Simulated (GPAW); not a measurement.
# Ballistic transport through a Rh chain with a Se atom bridging one bond, from relaxation to T(E)

How well does a Rh chain with a Se atom bridging one bond conduct once its atoms have relaxed, and how much do cheaper levels lose?

Calculated with GPAW 26.7.0; GPAW LCAO, PAW setups; relaxation of the junction within the symmetry of its start, lead ends held, in the first sound run; inputs show where later runs differ.

Most raw output is cut from this account.

## (1) Starting point

The cell holds 17 atoms: 16 Rh and 1 Se. Its edges and angles: a = 9.000 Å, b = 9.000 Å, c = 37.000 Å, α = 90.0°, β = 90.0°, γ = 90.0°. Regions: left lead, 8 atoms (8 Rh); channel, 1 atom (1 Se); right lead, 8 atoms (8 Rh). Vacuum lies along a and b. The structure is stacked along c, and the current runs across the ab planes.

## (2) Relaxing the atoms

Transmission follows bond lengths closely, so the atoms between the held lead ends are relaxed first, within whatever symmetry the start has.

The input, run.py:

```python
import json
from ase import Atoms
from ase.constraints import FixAtoms
from ase.optimize import BFGS
from gpaw import GPAW, FermiDirac

device = Atoms(
    ['Rh', 'Rh', 'Rh', 'Rh', 'Rh', 'Rh', 'Rh', 'Rh', 'Se', 'Rh', 'Rh', 'Rh', 'Rh', 'Rh', 'Rh', 'Rh', 'Rh'],
    positions=[
        [4.50000, 4.50000, 1.15000],
        [4.50000, 4.50000, 3.45000],
        [4.50000, 4.50000, 5.75000],
        [4.50000, 4.50000, 8.05000],
        [4.50000, 4.50000, 10.35000],
        [4.50000, 4.50000, 12.65000],
        [4.50000, 4.50000, 14.95000],
        [4.50000, 4.50000, 17.25000],
        [6.40166, 4.50000, 18.50000],
        [4.50000, 4.50000, 19.75000],
        [4.50000, 4.50000, 22.05000],
        [4.50000, 4.50000, 24.35000],
        [4.50000, 4.50000, 26.65000],
        [4.50000, 4.50000, 28.95000],
        [4.50000, 4.50000, 31.25000],
        [4.50000, 4.50000, 33.55000],
        [4.50000, 4.50000, 35.85000]],
    cell=[[9.0, 0.0, 0.0], [0.0, 9.0, 0.0], [0.0, 0.0, 37.0]],
    pbc=True)

device.set_constraint(FixAtoms([0, 1, 2, 3, 4, 5, 6, 10, 11, 12, 13, 14, 15, 16]))
device.calc = GPAW(mode='lcao', basis='dzp', xc='PBE', h=0.18,
                   kpts={'size': (1, 1, 2), 'gamma': True},
                   symmetry={'tolerance': 1e-3, 'extra_ids': [1, 1, 1, 1, 1, 1, 1, 0, 0, 0, 1, 1, 1, 1, 1, 1, 1]},
                   occupations=FermiDirac(0.1), maxiter=250,
                   mixer=dict(beta=0.1, nmaxold=8, weight=100.0),
                   convergence=dict(density=0.0001), txt='relax.txt')
path = []
opt = BFGS(device, maxstep=0.15)
opt.attach(lambda: path.append((device.get_potential_energy(), device.positions.tolist(), device.get_forces().tolist())))
relaxed = bool(opt.run(fmax=0.05, steps=50))
json.dump(dict(relaxed=relaxed, path=path, positions=device.positions.tolist(), moments=device.get_magnetic_moments().tolist(),
               forces=device.get_forces(apply_constraint=False).tolist()), open('result.json', 'w'))
```

Started as:

```bash
$ OMP_NUM_THREADS=1 OPENBLAS_NUM_THREADS=1 python run.py
```

It took 1.6 h on 1 thread of Arm Neoverse V1, shared host; peak memory 2 GiB.

Step by step (22 of 38):

```
step  energy less that of the first step (eV)  largest force (eV/Å)
   1                                   0.0000                1.3412
   3                                  -0.0451                0.2692
   5                                  -0.0467                0.1142
   6                                  -0.0472                0.1113
   8                                  -0.0474                0.0783
  10                                  -0.0485                0.1243
  12                                  -0.0489                0.1470
  13                                  -0.0506                0.0845
  15                                  -0.0498                0.0771
  17                                  -0.0496                0.1977
  19                                  -0.0504                0.0988
  20                                  -0.0504                0.0727
  22                                  -0.0504                0.1123
  24                                  -0.0507                0.1317
  26                                  -0.0515                0.1923
  27                                  -0.0590                0.9208
  29                                  -0.0769                0.6898
  31                                  -0.1277                1.0382
  33                                  -0.2354                1.1258
  34                                  -0.3047                0.9795
  36                                  -0.4194                0.4258
  38                                  -0.4383                0.0395
```

The atoms that moved most (Å):

```
atom      dx     dy      dz  length
 Se9  -1.357  0.000   0.000   1.357
 Rh8  -1.216  0.000  -0.227   1.237
Rh10  -1.216  0.000   0.227   1.237
```

The relaxation lowered the energy of the cell by 0.438 eV (energies extrapolated to zero smearing; the optimiser's log prints free energies). The largest force left on a free atom is 0.040 eV/Å.

## (3) GPAW, dzp

Localised orbitals split the wire into layers that couple to their neighbours alone, which is what the Green's function method needs; double zeta with polarisation is the usual level for numbers.

This step: GPAW LCAO, PAW setups; Landauer transmission from Green's functions with principal layers (ASE), zero bias (GPAW 26.7.0).

The input, run.py:

```python
import json
import numpy as np
from ase import Atoms
from ase.transport.calculators import TransportCalculator
from gpaw import GPAW, FermiDirac
from gpaw.lcao.tools import get_lcao_hamiltonian
from scipy.linalg import eigh

# The junction with lead layers at both ends, along the third cell vector
device = Atoms(
    ['Rh', 'Rh', 'Rh', 'Rh', 'Rh', 'Rh', 'Rh', 'Rh', 'Se', 'Rh', 'Rh', 'Rh', 'Rh', 'Rh', 'Rh', 'Rh', 'Rh'],
    positions=[
        [4.50000, 4.50000, 1.15000],
        [4.50000, 4.50000, 3.45000],
        [4.50000, 4.50000, 5.75000],
        [4.50000, 4.50000, 8.05000],
        [4.50000, 4.50000, 10.35000],
        [4.50000, 4.50000, 12.65000],
        [4.50000, 4.50000, 14.95000],
        [3.28428, 4.50000, 17.02306],
        [5.04445, 4.50000, 18.50000],
        [3.28428, 4.50000, 19.97694],
        [4.50000, 4.50000, 22.05000],
        [4.50000, 4.50000, 24.35000],
        [4.50000, 4.50000, 26.65000],
        [4.50000, 4.50000, 28.95000],
        [4.50000, 4.50000, 31.25000],
        [4.50000, 4.50000, 33.55000],
        [4.50000, 4.50000, 35.85000]],
    cell=[[9.0, 0.0, 0.0], [0.0, 9.0, 0.0], [0.0, 0.0, 37.0]],
    pbc=True)

# One principal layer of the lead: the first 5 atoms of the device
lead = Atoms(
    ['Rh', 'Rh', 'Rh', 'Rh', 'Rh'],
    positions=[
        [4.50000, 4.50000, 1.15000],
        [4.50000, 4.50000, 3.45000],
        [4.50000, 4.50000, 5.75000],
        [4.50000, 4.50000, 8.05000],
        [4.50000, 4.50000, 10.35000]],
    cell=[[9.0, 0.0, 0.0], [0.0, 9.0, 0.0], [0.0, 0.0, 11.5]],
    pbc=True)

settings = dict(mode='lcao', basis='dzp', xc='PBE', h=0.2,
                occupations=FermiDirac(0.1), maxiter=250,
                mixer=dict(beta=0.1, nmaxold=8, weight=100.0),
                convergence=dict(density=0.0001))
energies = np.arange(-2, 2 + 1e-9, 0.025)
eta = 0.0001
n1, n2 = 1, 1
# k and -k transmit alike, so half of the mesh across the current serves
mesh = [(i, j) for i in range(n1) for j in range(n2) if (i, j) <= (-i % n1, -j % n2)]
weights = np.array([1 if (i, j) == (-i % n1, -j % n2) else 2 for i, j in mesh]) / (n1 * n2)


def ground_state(atoms, size, txt):
    atoms.calc = GPAW(kpts={'size': size, 'gamma': True}, symmetry={'tolerance': 1e-3}, txt=txt, **settings)
    atoms.get_potential_energy()
    return atoms.calc.get_fermi_level()


def blocks(atoms, fermi, points, nz, cells):
    """H - E_F S and S between cell 0 and the cells above it, at each point across the current."""
    kz = np.arange(nz) / nz
    calc = atoms.calc.fixed_density(kpts=[(*k, z) for k in points for z in kz], symmetry='off', txt=None)
    H, S = get_lcao_hamiltonian(calc)
    H = (H - fermi * S).reshape(len(H), len(points), nz, *S.shape[1:])
    S = S.reshape(H.shape[1:])
    phases = [np.exp(-2j * np.pi * kz * R) / nz for R in cells]
    return [(np.einsum('skzij,z->ksij', H, p), np.einsum('kzij,z->kij', S, p)) for p in phases]


def pair(a, b):
    return np.block([[a, b], [b.T.conj(), a]])


def count_channels(h, s, cells, nk=240):
    """Half the number of times that the lead's bands cross each energy, unfolded to its shortest repeat."""
    b = len(h) // cells
    bands = []
    for k in (np.arange(nk + 1) + 0.5) / nk:
        hk, sk = h[:b, :b].copy(), s[:b, :b].copy()
        for R in range(1, cells):
            phase, block = np.exp(2j * np.pi * k * R), slice(R * b, (R + 1) * b)
            hk += h[:b, block] * phase + (h[:b, block] * phase).T.conj()
            sk += s[:b, block] * phase + (s[:b, block] * phase).T.conj()
        w, u = eigh(sk)
        x = u[:, w > 1e-5] / w[w > 1e-5]**0.5  # drop near-dependent combinations
        bands.append(np.r_[eigh(x.T.conj() @ hk @ x, eigvals_only=True), [1e9] * (w <= 1e-5).sum()])
    below = np.array(bands)[:, :, None] < energies
    return (below[1:] != below[:-1]).sum((0, 1)) / 2


fermi_lead = ground_state(lead, (1, 1, 10), 'lead.txt')
fermi_device = ground_state(device, (1, 1, 2), 'device.txt')
T, channels, eigen, tail, misfit, shifts = [], [], [], 0.0, 0.0, []
for first in range(0, len(mesh), 384):
    points = [(i / n1, j / n2) for i, j in mesh[first:first + 384]]
    (H0k, S0k), (H1k, S1k), (H2k, _) = blocks(lead, fermi_lead, points, 5, range(3))
    [(Hk, Sk)] = blocks(device, fermi_device, points, 2, [0])
    tail = max(tail, abs(H2k).max())
    for H0, S0, H1, S1, H, S in zip(H0k, S0k, H1k, S1k, Hk, Sk):
        n = len(S0)
        # Shift the lead onto the potential of the device's first layer
        shift = ((H[:, 0, 0] - H0[:, 0, 0]) / S0[0, 0]).real.mean()
        shifts.append(shift)
        misfit = max(misfit, abs(H[:, :n, :n] - H0 - shift * S0).max())
        Tk, Ck, Ek = [], [], []
        for s in range(len(H)):
            t = s % len(H0)  # a lead without moments serves both spins
            h1, s1 = pair(H0[t] + shift * S0, H1[t] + shift * S1), pair(S0, S1)
            leads = dict(h1=h1, s1=s1, energies=energies, eta=eta, eta1=eta, eta2=eta)
            calc = TransportCalculator(h=H[s], s=S, eigenchannels=3, **leads)
            Tk.append(calc.get_transmission())
            Ek.append(np.sort(calc.eigenchannels_ne, axis=0)[::-1])
            Ck.append(count_channels(h1, s1, 10))
        T.append(Tk)
        channels.append(Ck)
        eigen.append(Ek)
T, channels = np.array(T), np.array(channels)
mean, open_channels = np.einsum('kse,k->se', T, weights), np.einsum('kse,k->se', channels, weights)

print(f'basis functions: device {len(S)}, principal layer {n}')
print(f'Fermi level: lead {fermi_lead:.4f} eV, device {fermi_device:.4f} eV; lead shifted by {np.mean(shifts):.4f} eV')
print(f'largest coupling past the next layer {tail:.2e} eV, largest misfit of the first layer {misfit:.3f} eV')
print('  E-E_F (eV)   ' + 'T (one spin)  channels')
for e, t, c in zip(energies, mean.T, open_channels.T):
    print(f'{e:10.3f}  ', *[f'{x:11.4e}' for x in t], *[f'{x:9.4f}' for x in c])

kT = 8.617333e-5 * 300
fine = np.linspace(energies[0], energies[-1], 4001)
both = np.exp(np.interp(fine, energies, np.log(np.maximum(mean.sum(0) * 2 / len(mean), 1e-30))))
fermi = lambda mu: 1 / (1 + np.exp(np.clip((fine - mu) / kT, -200, 200)))
slope = fermi(0) * (1 - fermi(0)) / kT
G = np.trapezoid(both * slope, fine) / 2
seebeck = -np.trapezoid(both * slope * fine, fine) / (2 * G * 300) * 1e6
print(f'conductance at 300 K: {G:.5g} G0 a cell; thermopower {seebeck:.4g} uV/K')
bias = [0.1, 0.2, 0.5, 1.0, 1.5, 2.0]
current = [38.74 * np.trapezoid(both * (fermi(V / 2) - fermi(-V / 2)), fine) for V in bias]
for V, I in zip(bias, current):
    print(f'current from the zero-bias T(E) at {V} V: {I:.5g} uA')
zero = abs(energies).argmin()
json.dump(dict(energies=energies.tolist(), T=mean.tolist(), channels=open_channels.tolist(), G=G, seebeck=seebeck,
               bias=bias, current=current, tail=tail, misfit=misfit, shift=np.mean(shifts), n_device=len(S), n_lead=n,
               fermi=[fermi_lead, fermi_device], energy=device.get_potential_energy(),
               moments=device.get_magnetic_moments().tolist(), mesh=mesh, weights=weights.tolist(),
               T_k=T[:, :, zero].tolist(), eigen=np.array(eigen[0]).tolist()), open('result.json', 'w'))
```

Run time: 7.2 min. Hardware: 1 thread; peak memory 1.5 GiB.

This step gave:

```
conductance                                    : 2.067 G₀
largest coupling past the next principal layer : 2.07e-4 eV
largest misfit of the first principal layer    : 0.07552 eV
shift that aligns the lead                     : 1.75e-4 eV
basis functions of the junction                : 445
basis functions of a principal layer           : 135
transmission at the Fermi level (one spin)     : 2.018
```

One spin. The transmission, zone mean by energy, zero at the Fermi level:

```
energy (eV)  transmission, zone mean
     -2.000                     1.03
     -1.800                     1.04
     -1.600                    0.813
     -1.400                    0.511
     -1.200                    0.567
     -1.000                     1.45
     -0.950                     1.70
     -0.800                     1.42
     -0.600                     1.57
     -0.400                     1.93
     -0.200                     2.31
     -0.175                     2.31
      0.000                     2.02
      0.075                     2.18
      0.200                     1.26
      0.400                     1.13
      0.600                     1.00
      0.800                    0.824
      1.000                    0.607
      1.200                    0.371
      1.400                    0.251
      1.600                    0.178
      1.800                    0.114
      2.000                    0.102
```

Not self-consistent under bias; the bias window is split evenly. Current through one cell, from the zero-bias transmission against bias:

```
bias (V)  current through one cell, from the zero-bias transmission (μA)
   0.100                                                            16.0
   0.200                                                            31.5
   0.500                                                            73.4
   1.000                                                             134
   1.500                                                             184
   2.000                                                             226
```

Transmission of the three most open eigenchannels against energy, zero at the Fermi level:

```
energy (eV)  channel 1  channel 2  channel 3
     -2.000      0.805      0.141     0.0869
     -1.900      0.767      0.181      0.115
     -1.800      0.695      0.211      0.129
     -1.700      0.602      0.222      0.121
     -1.600      0.507      0.211     0.0939
     -1.500      0.425      0.178     0.0622
     -1.400      0.356      0.120     0.0354
     -1.300      0.298     0.0294     0.0174
     -1.200      0.320      0.239    0.00798
     -1.100      0.776      0.504     0.0628
     -1.000      0.882      0.340      0.117
     -0.900      0.899      0.142      0.126
     -0.800      0.986      0.173      0.172
     -0.700      0.995      0.227      0.212
     -0.600      0.990      0.292      0.244
     -0.500      0.994      0.429      0.266
     -0.400      0.997      0.628      0.285
     -0.300      0.993      0.883      0.296
     -0.200      0.991      0.980      0.323
     -0.100      0.992      0.989      0.310
      0.000      0.979      0.768      0.265
      0.100      0.970      0.211     0.0389
      0.200      0.962      0.166      0.127
      0.300      0.953      0.127      0.112
      0.400      0.942     0.0937     0.0862
      0.500      0.926     0.0670     0.0646
      0.600      0.902     0.0479     0.0463
      0.700      0.857     0.0347     0.0296
      0.800      0.782     0.0240     0.0148
      0.900      0.680     0.0147    0.00228
      1.000      0.600    0.00625     6.0e-4
      1.100      0.446     3.7e-6    3.3e-10
      1.200      0.371     3.7e-6    1.5e-12
      1.300      0.312     3.7e-6    1.6e-12
      1.400      0.251     3.7e-6    1.6e-12
      1.500      0.218     3.7e-6    1.6e-12
      1.600      0.178     3.8e-6    1.6e-12
      1.700      0.143     3.8e-6    1.6e-12
      1.800      0.114     3.8e-6    1.6e-12
      1.900     0.0954     3.9e-6    1.6e-12
      2.000      0.102     4.0e-6    1.7e-12
```

Couplings past the next layer reach 2.1e-4 eV, small enough to drop; the matrix elements of the cell's first layer differ from the bulk lead's by up to 0.076 eV. That layer keeps its own values in the calculation, and only beyond it is the lead taken as perfect. The Fermi levels of lead and junction count from different zeros of potential, one for each periodic cell; with both set to zero, the small remaining shift is what aligns them. By hand: G = 2.067 × 77.48 μS = 160 μS, a resistance of 6.24 kΩ; at 0.1 V a linear junction would pass 16.0 μA, and the integral over the bias window gives 16.0 μA.

## (4) Single-zeta polarised basis

The second zeta is dropped, the polarisation orbitals stay.

run.py: that of step 3 with these lines changed.

```diff
@@ -44,3 +44,3 @@
 
-settings = dict(mode='lcao', basis='dzp', xc='PBE', h=0.2,
+settings = dict(mode='lcao', basis='szp(dzp)', xc='PBE', h=0.2,
                 occupations=FermiDirac(0.1), maxiter=250,
```

It took 4.4 min on 1 thread; peak memory 1.4 GiB.

Numbers from this step:

```
conductance                                    : 2.083 G₀
largest coupling past the next principal layer : 2.08e-4 eV
largest misfit of the first principal layer    : 0.08024 eV
shift that aligns the lead                     : -3.44e-4 eV
basis functions of the junction                : 249
basis functions of a principal layer           : 75
transmission at the Fermi level (one spin)     : 2.054
```

One spin. Table of transmission, zone mean by energy, zero at the Fermi level:

energy (eV), transmission, zone mean and a bar:
```
   -2.000       1.05 #############
   -1.900       1.09 ##############
   -1.800       1.08 ##############
   -1.700       1.00 #############
   -1.600       0.88 ###########
   -1.500       0.73 #########
   -1.400       0.57 #######
   -1.300       0.40 #####
   -1.200       0.37 ####
   -1.100       1.24 ################
   -1.050       1.52 ####################
   -1.000       1.46 ###################
   -0.900       1.27 ################
   -0.800       1.37 ##################
   -0.700       1.44 ###################
   -0.600       1.51 ###################
   -0.500       1.65 #####################
   -0.400       1.87 ########################
   -0.300       2.15 ############################
   -0.200       2.29 ##############################
   -0.150       2.30 ##############################
   -0.100       2.29 ##############################
    0.000       2.05 ###########################
    0.100       1.18 ###############
    0.200       1.26 ################
    0.300       1.18 ###############
    0.400       1.11 ##############
    0.500       1.04 #############
    0.600       0.97 ############
    0.700       0.88 ###########
    0.800       0.77 ##########
    0.900       0.66 ########
    1.000       0.54 #######
    1.100       0.39 #####
    1.200       0.32 ####
    1.300       0.26 ###
    1.400       0.21 ##
    1.500       0.17 ##
    1.600       0.13 #
    1.700       0.10 #
    1.800       0.07 
    1.900       0.04 
    2.000       0.03
```

Not self-consistent under bias; the bias window is split evenly. The current through one cell, from the zero-bias transmission by bias:

```
bias (V)  current through one cell, from the zero-bias transmission (μA)
   0.100                                                            16.0
   0.200                                                            31.3
   0.500                                                            72.9
   1.000                                                             132
   1.500                                                             180
   2.000                                                             219
```

Table of transmission of the three most open eigenchannels by energy, zero at the Fermi level:

```
energy (eV)  channel 1  channel 2  channel 3
     -2.000      0.812      0.141     0.0992
     -1.800      0.715      0.210      0.155
     -1.600      0.534      0.215      0.127
     -1.400      0.378      0.132     0.0578
     -1.200      0.258     0.0934     0.0162
     -1.000      0.865      0.389      0.109
     -0.800      0.983      0.164      0.137
     -0.600      0.980      0.281      0.203
     -0.400      0.993      0.605      0.252
     -0.200      0.991      0.980      0.306
      0.000      0.981      0.807      0.261
      0.200      0.957      0.157      0.135
      0.400      0.931     0.0847     0.0841
      0.600      0.878     0.0451     0.0394
      0.800      0.733     0.0218     0.0104
      1.000      0.536    0.00493     4.6e-4
      1.200      0.320     3.1e-7          0
      1.400      0.214     3.2e-7          0
      1.600      0.130     3.2e-7          0
      1.800     0.0659     3.4e-7          0
      2.000     0.0325     4.2e-7          0
```

The conductance, 2.08 G₀, lies 0.8 % above that of the dzp run.

(Part 1 of 2 ends here.)

[Logs are printed without paths, hosts, clocks, repeated set-up lines and the standing remarks that a program may print on its own settings, such as how far it seeks lower states.]

[Hosts, paths, dates, database ids (printed as entryN), source tags and the programs' standing remarks are cut or masked in the printed files.]
